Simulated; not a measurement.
# RhI3 monolayer in a perpendicular field

Aim: how the RhI3 monolayer screens a field along its normal, and what the field does to its bands. A positive field points along +c.

Method: plane-wave DFT, PBE-D3(BJ), built-in PAW (set soft_1); PAW set soft_1.

Most raw output is cut from this account.

### 1. Starting point

The cell holds 8 atoms: 6 I and 2 Rh. Cell: a = 6.976 Å, b = 6.976 Å, c = 37.381 Å, α = 90.0°, β = 90.0°, γ = 120.0°. Vacuum lies along c.

### 2. Relaxation

The starting cell is a guess, so the in-plane lattice and the atoms are relaxed first, with the slab cut off from its images along the normal.

Contents of input.yaml:

```yaml
crystal:
  lattice:
    - [6.9765, 0.0, 0.0]
    - [-3.48825, 6.0418262295, 0.0]
    - [0.0, 0.0, 37.381283998]
  atoms:
    - { symbol: I, position: [0.64, 0.0, 0.4574481711] }
    - { symbol: I, position: [0.0, 0.64, 0.4574481711] }
    - { symbol: I, position: [0.36, 0.36, 0.4574481711] }
    - { symbol: Rh, position: [0.3333333333, 0.6666666667, 0.5] }
    - { symbol: Rh, position: [0.6666666667, 0.3333333333, 0.5] }
    - { symbol: I, position: [0.36, 0.0, 0.5425518289] }
    - { symbol: I, position: [0.0, 0.36, 0.5425518289] }
    - { symbol: I, position: [0.64, 0.64, 0.5425518289] }
  periodic: [true, true, false]
kpoints:
  mp_grid: { grid: [6, 6, 1] }
hamiltonian:
  xc: pbe
  dispersion: d3bj
  pseudopotentials: { kind: paw, paw: { folder: soft_1 } }
scf:
  occupations: { method: fermi_dirac, width: 0.05 }
  convergence: { dr2_threshold: 1.0e-09 }
relax:
  f_tol: 0.004
  max_steps: 90
  cell: {}
output:
  write_potential: true
  write_density: true
  volumetric_format: npy
```

The run is started by

```console
$ dft run input.yaml --threads 4 --pin off --max-ram 6144MiB --backend cpu --events-out ev --progress --plain --runs-dir out
```

Elapsed: 95 s, on 4 threads of Intel Xeon Platinum 8375C at 2.90GHz (Ice Lake), shared host; peak memory 3 GiB.

Relaxation path:

| step | energy less that of the first step (eV) | largest force component (eV/Å) | volume (Å³) |
| --- | --- | --- | --- |
| 1 | 0.0000 | 0.6698 | 1575.65 |
| 2 | -0.0884 | 0.7078 | 1544.74 |
| 3 | -0.2865 | 0.0640 | 1526.61 |
| 4 | -0.3022 | 0.0193 | 1505.30 |
| 5 | -0.3061 | 0.0034 | 1488.03 |
| 6* | -0.3036 | 0.0038 | 1488.03 |

Relaxation steps marked * repeat the geometry before them on a plane-wave basis chosen anew for their cell, so energy and pressure can jump there.

Forces are held to the 12 operations that the run works with; a distortion that breaks them can't arise in this run.

| cell as run | before | after | change |
| --- | --- | --- | --- |
| a (Å) | 6.976 | 6.780 | -2.8 % |
| b (Å) | 6.976 | 6.780 | -2.8 % |

The atoms that moved most (Å, along periodic axes as changes of fractional coordinates times the final cell, across vacuum about the mean position):

| atom | dx | dy | dz | length |
| --- | --- | --- | --- | --- |
| I8 | 0.027 | 0.046 | -0.075 | 0.092 |
| I6 | -0.053 | 0.000 | -0.075 | 0.092 |
| I2 | -0.027 | 0.046 | 0.075 | 0.092 |
| I7 | 0.027 | -0.046 | -0.075 | 0.092 |
| I1 | 0.053 | 0.000 | 0.075 | 0.092 |
| I3 | -0.027 | -0.046 | 0.075 | 0.092 |

The lattice constant a goes from 6.976 to 6.780 Å.

### 3. Single point, field 0

A sawtooth potential applies the field, turning back in the middle of the vacuum. With the dipole correction the typed value is the field outside the slab. The induced dipole is small, so the SCF threshold is tight.

The cell differs from the one that the last finished run ended in (c 37.381 → 21.031 Å).

Contents of input.yaml:

```yaml
crystal:
  lattice:
    - [6.7797504674, 0.0, 0.0]
    - [-3.3898752337, 5.8714361361, 0.0]
    - [0.0, 0.0, 21.0305159902]
  atoms:
    - { symbol: I, position: [0.6478431108, 0.0, 0.4279495569] }
    - { symbol: I, position: [0.0, 0.6478431108, 0.4279495569] }
    - { symbol: I, position: [0.3521568892, 0.3521568892, 0.4279495569] }
    - { symbol: Rh, position: [0.3333333333, 0.6666666667, 0.5] }
    - { symbol: Rh, position: [0.6666666667, 0.3333333333, 0.5] }
    - { symbol: I, position: [0.3521568892, 0.0, 0.5720504431] }
    - { symbol: I, position: [0.0, 0.3521568892, 0.5720504431] }
    - { symbol: I, position: [0.6478431108, 0.6478431108, 0.5720504431] }
kpoints:
  mp_grid: { grid: [6, 6, 1] }
  band_path:
    path: [[0, 0, 0], [0.5, 0, 0], [0.33333333, 0.33333333, 0], [0, 0, 0]]
    npoints: 16
hamiltonian:
  xc: pbe
  dispersion: d3bj
  pseudopotentials: { kind: paw, paw: { folder: soft_1 } }
scf:
  occupations: { method: fermi_dirac, width: 0.02585 }
  convergence: { dr2_threshold: 1.0e-10 }
efield:
  axis: 3
  dipole_correction: true
  ramp_position: 0.97
  ramp_width: 0.06
  amplitude: 0
output:
  dos: { projected: true, e_range: [-6, 5] }
  write_potential: true
  write_density: true
  volumetric_format: npy
  elf: true
```

It took 53 s on 4 threads; peak memory 2.8 GiB.

This step gave:

- gap on the k-mesh: 1.282 eV
- dipole along the normal: -1.98e-7 e·Å
- gap along the path: 1.280 eV
- smallest direct gap along the path: 1.286 eV
- ionisation energy, upper face: 5.522 eV
- electron affinity, upper face: 4.241 eV
- gap, the smaller of path and mesh: 1.280 eV

Running mean over a fixed 2.8 Å (it still follows the layers) of the planar mean; the ramp of the sawtooth is left out. Electron's electrostatic potential energy less the Fermi level against z:

| z (Å) | electron's electrostatic potential energy less the Fermi level (eV) |
| --- | --- |
| 3.0 | 4.88 |
| 3.5 | 4.88 |
| 4.0 | 4.88 |
| 4.5 | 4.88 |
| 5.0 | 4.88 |
| 5.5 | 4.86 |
| 6.0 | 4.81 |
| 6.5 | 4.59 |
| 7.0 | 3.64 |
| 7.5 | 1.72 |
| 8.0 | -0.323 |
| 8.5 | -2.19 |
| 9.0 | -3.80 |
| 9.5 | -5.19 |
| 10.0 | -5.39 |
| 10.5 | -5.41 |
| 11.0 | -5.39 |
| 11.5 | -5.23 |
| 12.0 | -3.90 |
| 12.5 | -2.29 |
| 13.0 | -0.449 |
| 13.5 | 1.60 |
| 14.0 | 3.54 |
| 14.5 | 4.57 |
| 15.0 | 4.81 |
| 15.5 | 4.86 |
| 16.0 | 4.88 |
| 16.5 | 4.88 |
| 17.0 | 4.88 |
| 17.5 | 4.88 |
| 18.0 | 4.88 |

The density of states has structure finer than the step of the table below, so its rows give means over 0.2 eV, whole bins alone (the curve runs from -6 to 2.63 eV). Peaks (eV: height): -4.62: 52.9, -4.26: 32.9, -1.59: 30.7, -1.29: 58.2, -0.65: 40.1, 0.73: 41.8, 0.89: 35.5.

Table of density of states by energy, zero at the Fermi level of the run, which the smearing sets inside the gap; means over each step:

energy (eV), density of states (states/eV a cell) and a bar:
```
     -5.6        0.0 
     -5.4        7.9 ##########
     -5.2        1.3 ##
     -5.0        7.2 #########
     -4.8       10.0 #############
     -4.6       21.1 ###########################
     -4.4       12.8 ################
     -4.2       13.7 ##################
     -4.0        6.4 ########
     -3.8        5.1 #######
     -3.6       11.1 ##############
     -3.4        5.4 #######
     -3.2        8.1 ##########
     -3.0        5.3 #######
     -2.8        9.6 ############
     -2.6        5.0 ######
     -2.4       12.6 ################
     -2.2       12.2 ################
     -2.0       12.0 ###############
     -1.8        5.1 #######
     -1.6       15.0 ###################
     -1.4        6.4 ########
     -1.2       18.4 ########################
     -1.0       10.0 #############
     -0.8        5.8 #######
     -0.6       10.3 #############
     -0.4        0.0 
     -0.2        0.0 
      0.0        0.0 
      0.2        0.0 
      0.4        0.0 
      0.6        5.3 #######
      0.8       23.4 ##############################
      1.0       10.0 #############
      1.2        3.1 ####
      1.4        0.0
```

Projected DOS per atom over height of the atomic layer and energy from the Fermi level. Layers: I3 Rh2 I3 from below.

Values in states/eV, 22 rows by 3 columns, each cell a mean:
```
0.00 0.00 0.00
0.00 0.00 0.00
0.00 0.00 0.00
0.29 0.51 0.29
1.47 3.08 1.47
0.21 0.47 0.21
0.00 0.00 0.00
0.00 0.00 0.00
0.79 1.21 0.79
1.55 3.25 1.55
1.24 2.07 1.24
0.79 1.73 0.79
1.24 2.00 1.24
0.84 0.99 0.84
0.65 1.34 0.65
0.83 1.38 0.83
0.62 0.93 0.62
1.40 2.39 1.40
1.78 3.06 1.78
0.66 0.74 0.66
0.56 0.62 0.56
0.00 0.00 0.00
```
Columns: height of the atomic layer (Å) from 9 to 12.0; rows upwards: energy from the Fermi level (eV) from -5.96 to 2.59.

Electronic bands along the path, in eV, zero at the Fermi level of the run, which the smearing sets inside the gap:

| point | band 65 | band 66 | band 67 | band 68 | band 69 | band 70 | band 71 | band 72 |
| --- | --- | --- | --- | --- | --- | --- | --- | --- |
| Γ | -1.28 | -1.28 | -0.73 | -0.73 | 0.64 | 0.64 | 1.24 | 1.24 |
| halfway | -1.20 | -1.16 | -0.88 | -0.65 | 0.66 | 0.74 | 0.85 | 1.08 |
| M | -1.23 | -1.05 | -0.98 | -0.67 | 0.74 | 0.76 | 0.81 | 0.99 |
| halfway | -1.11 | -0.99 | -0.97 | -0.70 | 0.73 | 0.81 | 0.86 | 1.06 |
| K | -1.03 | -1.03 | -0.81 | -0.81 | 0.71 | 0.88 | 0.88 | 1.17 |
| halfway | -1.20 | -1.10 | -0.89 | -0.64 | 0.64 | 0.78 | 0.78 | 1.11 |
| Γ | -1.28 | -1.28 | -0.73 | -0.73 | 0.64 | 0.64 | 1.24 | 1.24 |

Valence density in the ca plane at fractional y = 0.333, with atoms of I and Rh within 0.2 Å of it. It is the smooth field of the valence electrons, not physical close to the nuclei.

Ten steps, logarithmic in the rise over the least value, from '0' (0 e/Å³) to '9' (13 e/Å³), each cell a mean:
```
00000000000000000000000012489973200000000000
00000000000000000000011112357753100000000000
00000000000000000000111222334332100000000000
00000000000000000000113455332211000000000000
00000000000000000000124788632100000000000000
00000000000000000000126899741100000000000000
00000000000000000000125899731100000000000000
00000000000000000011223577421100000000000000
00000000000000000122333333211100000000000000
00000000000000001234553321111000000000000000
00000000000000001248985311000000000000000000
00000000000000001359996310000000000000000000
00000000000000001248985310000000000000000000
00000000000000001235653210011100000000000000
00000000000000000122332111122211000000000000
00000000000000000011111111234432100000000000
00000000000000000000000012368753100000000000
00000000000000000000000012489973200000000000
```
Columns run along c (16.0 Å, from fractional 0.08 to 0.84 of the cell), rows up along a (6.8 Å). Atoms in or near the plane, at fractional coordinates: I at (0.43, 0.35), Rh at (0.50, 0.67), I at (0.57, 0.00).

Electrostatic potential energy in the ca plane at fractional y = 0.333, with atoms of I and Rh within 0.2 Å of it. With pseudopotentials it is smooth inside the atoms' cores, unlike the true potential.

Ten even steps from '0' (-40 eV) to '9' (4 eV), each cell a mean:
```
99999999999999999999999998216504899999999999
99999999999999999999999998510017999999999999
99999999999999999999999888764478999999999999
99999999999999999999998533688899999999999999
99999999999999999999985000279999999999999999
99999999999999999999982000069999999999999999
99999999999999999999983000169999999999999999
99999999999999999999986201489999999999999999
99999999999999999987777767899999999999999999
99999999999999999862015889999999999999999999
99999999999999999721411699999999999999999999
99999999999999999604840599999999999999999999
99999999999999999711421699999999999999999999
99999999999999999851115899999999999999999999
99999999999999999987678999988889999999999999
99999999999999999999999999853368999999999999
99999999999999999999999998501116999999999999
99999999999999999999999998227604899999999999
```
Columns run along c (16.0 Å, from fractional 0.08 to 0.84 of the cell; values clipped at the 3rd and 97th percentile), rows up along a (6.8 Å). Atoms in or near the plane, at fractional coordinates: I at (0.43, 0.35), Rh at (0.50, 0.67), I at (0.57, 0.00).

ELF in the ca plane at fractional y = 0.333, with atoms of I and Rh within 0.2 Å of it. It is the smooth field of the valence electrons, not physical close to the nuclei.

Values, 10 rows by 16 columns, each cell a mean:
```
0.00 0.00 0.00 0.00 0.00 0.01 0.05 0.07 0.12 0.51 0.33 0.70 0.50 0.06 0.00 0.00
0.00 0.00 0.00 0.00 0.00 0.01 0.06 0.13 0.24 0.40 0.59 0.63 0.26 0.02 0.00 0.00
0.00 0.00 0.00 0.00 0.00 0.01 0.04 0.16 0.54 0.44 0.25 0.12 0.02 0.00 0.00 0.00
0.00 0.00 0.00 0.00 0.00 0.01 0.05 0.19 0.58 0.60 0.17 0.03 0.00 0.00 0.00 0.00
0.00 0.00 0.00 0.00 0.01 0.14 0.45 0.51 0.32 0.35 0.15 0.05 0.01 0.00 0.00 0.00
0.00 0.00 0.00 0.00 0.05 0.46 0.72 0.43 0.51 0.14 0.09 0.06 0.01 0.00 0.00 0.00
0.00 0.00 0.00 0.00 0.07 0.52 0.66 0.30 0.51 0.09 0.04 0.03 0.01 0.00 0.00 0.00
0.00 0.00 0.00 0.00 0.03 0.35 0.69 0.51 0.54 0.14 0.28 0.16 0.02 0.00 0.00 0.00
0.00 0.00 0.00 0.00 0.00 0.07 0.35 0.50 0.25 0.48 0.63 0.63 0.23 0.02 0.00 0.00
0.00 0.00 0.00 0.00 0.00 0.01 0.03 0.05 0.09 0.54 0.34 0.68 0.47 0.05 0.00 0.00
```
Columns run along c (16.0 Å, from fractional 0.08 to 0.84 of the cell), rows up along a (6.8 Å). Atoms in or near the plane, at fractional coordinates: I at (0.43, 0.35), Rh at (0.50, 0.67), I at (0.57, 0.00).

The gap is 1.28 eV, with the valence edge 5.52 eV and the conduction edge 4.24 eV under the upper vacuum level. Spin-orbit coupling, left out in this run, matters for the bands of elements this heavy.

### 4. Single point, field 0.1 V/Å

input.yaml, as its differences from that of step 3:

```diff
@@ -29,7 +29,6 @@
   dipole_correction: true
-  ramp_position: 0.97
-  ramp_width: 0.06
-  amplitude: 0
+  ramp_position: 0.9567
+  ramp_width: 0.0865
+  amplitude: 0.1
 output:
-  dos: { projected: true, e_range: [-6, 5] }
   write_potential: true
@@ -37,2 +36 @@
   volumetric_format: npy
-  elf: true
```

The job ended after 51 s (4 threads; peak memory 2.6 GiB).

The dipole is 0.118 e·Å, and the gap 1.280 eV.

### 5. Atoms held, field -0.1 V/Å

input.yaml, as its differences from that of step 4:

```diff
@@ -31,3 +31,3 @@
   ramp_width: 0.0865
-  amplitude: 0.1
+  amplitude: -0.1
 output:
```

Elapsed: 50 s, on 4 threads; peak memory 2.6 GiB.

The dipole is -0.118 e·Å, and the gap 1.280 eV.

### 6. Response, atoms held

This step: plane-wave DFT, PBE-D3(BJ), built-in PAW (set soft_1); response to a field along the normal, atoms held; PAW set soft_1.

The dipoles give the slope, and the difference of two potentials shows where the field is screened.

This step gave:

```
equivalent conductor thickness p/(ε₀AE) : 5.384 Å
distance between the outer atoms        : 3.031 Å
```

The dipole of the cell by applied field:

| applied field (V/Å) | dipole of the cell (e·Å) |
| --- | --- |
| -0.1000 | -0.118 |
| 0.0000 | -2.0e-7 |
| 0.1000 | 0.118 |

Local field over the applied field, running mean. From the potentials at -0.1 and 0.1 V/Å; running mean over 2.5 Å. Local field over applied field against z:

| z (Å) | local field over applied field |
| --- | --- |
| 4.5 | 0.998 |
| 5.0 | 0.993 |
| 5.5 | 0.981 |
| 6.0 | 0.951 |
| 6.5 | 0.882 |
| 7.0 | 0.760 |
| 7.5 | 0.599 |
| 8.0 | 0.423 |
| 8.5 | 0.258 |
| 9.0 | 0.138 |
| 9.5 | 0.0804 |
| 10.0 | 0.0582 |
| 10.5 | 0.0499 |
| 11.0 | 0.0572 |
| 11.5 | 0.0787 |
| 12.0 | 0.133 |
| 12.5 | 0.249 |
| 13.0 | 0.412 |
| 13.5 | 0.588 |
| 14.0 | 0.751 |
| 14.5 | 0.876 |
| 15.0 | 0.948 |
| 15.5 | 0.980 |
| 16.0 | 0.993 |
| 16.5 | 0.998 |

Electrons, planar mean, per unit field. The induced electron density by z:

| z (Å) | induced electron density (e/Å³ per V/Å) |
| --- | --- |
| 4.5 | 9.7e-6 |
| 5.0 | 2.9e-5 |
| 5.5 | 8.6e-5 |
| 6.0 | 2.4e-4 |
| 6.5 | 6.2e-4 |
| 7.0 | 0.00146 |
| 7.5 | 0.00281 |
| 8.0 | 0.00314 |
| 8.5 | 0.00140 |
| 9.0 | 1.0e-3 |
| 9.5 | -1.7e-6 |
| 10.0 | -7.7e-4 |
| 10.5 | -1.0e-5 |
| 11.0 | 7.6e-4 |
| 11.5 | 5.4e-5 |
| 12.0 | -9.4e-4 |
| 12.5 | -0.00137 |
| 13.0 | -0.00309 |
| 13.5 | -0.00289 |
| 14.0 | -0.00154 |
| 14.5 | -6.5e-4 |
| 15.0 | -2.5e-4 |
| 15.5 | -9.2e-5 |
| 16.0 | -3.2e-5 |
| 16.5 | -1.0e-5 |

The smaller of the gaps on the path and on the k-mesh, counted as 0 under 0.03 eV. The gap stays at 1.28 eV for applied field from -0.1 to 0.1 V/Å.

By hand: between -0.1 and 0.1 V/Å the dipole changes by 0.2369 e·Å, a slope of 1.184 e·Å²/V. A perfect conductor of thickness t has p = ε₀AEt, so t = 180.95 × 1.184 / 39.807 = 5.38 Å (e/ε₀ = 180.95 V·Å, A in Å²).

The induced dipole is that of a conductor 5.38 Å thick.

### 7. Outcome

| Property | Result |
| --- | --- |
| gap without field | 1.28 eV |
| ionisation energy, upper face | 5.52 eV |
| electron affinity, upper face | 4.24 eV |
| equivalent conductor thickness, atoms held | 5.38 Å |

What this shows: The induced dipole equals that of a perfect conductor 5.38 Å thick, while the outer atoms lie 3.03 Å apart; an out-of-plane ε follows only once a thickness t is chosen, by 1 − 1/ε = 5.38 Å / t. The gap stays within 0.01 eV of 1.28 eV over the fields run, up to 0.1 V/Å in size. Semilocal functionals give gaps that are too small, and excitons are not included. Spin-orbit coupling is left out, which matters for the bands of elements this heavy.

[Logs are printed without paths, hosts, clocks, repeated set-up lines and the standing remarks that a program may print on its own settings, such as how far it seeks lower states.]

[Hosts, paths, dates, database ids (printed as entryN), source tags and the programs' standing remarks are cut or masked in the printed files.]

[Maps of the electrostatic potential energy from the program leave out the sawtooth potential of an applied field or a dipole correction, so their vacuum need not be flat; planar profiles and work functions include it.]

[The density of states shown here was stored with 400 of the rows of the run's finer table, so its peaks can read low, often by over a quarter, or be missed, and its means over a window can be off by a tenth or more.]
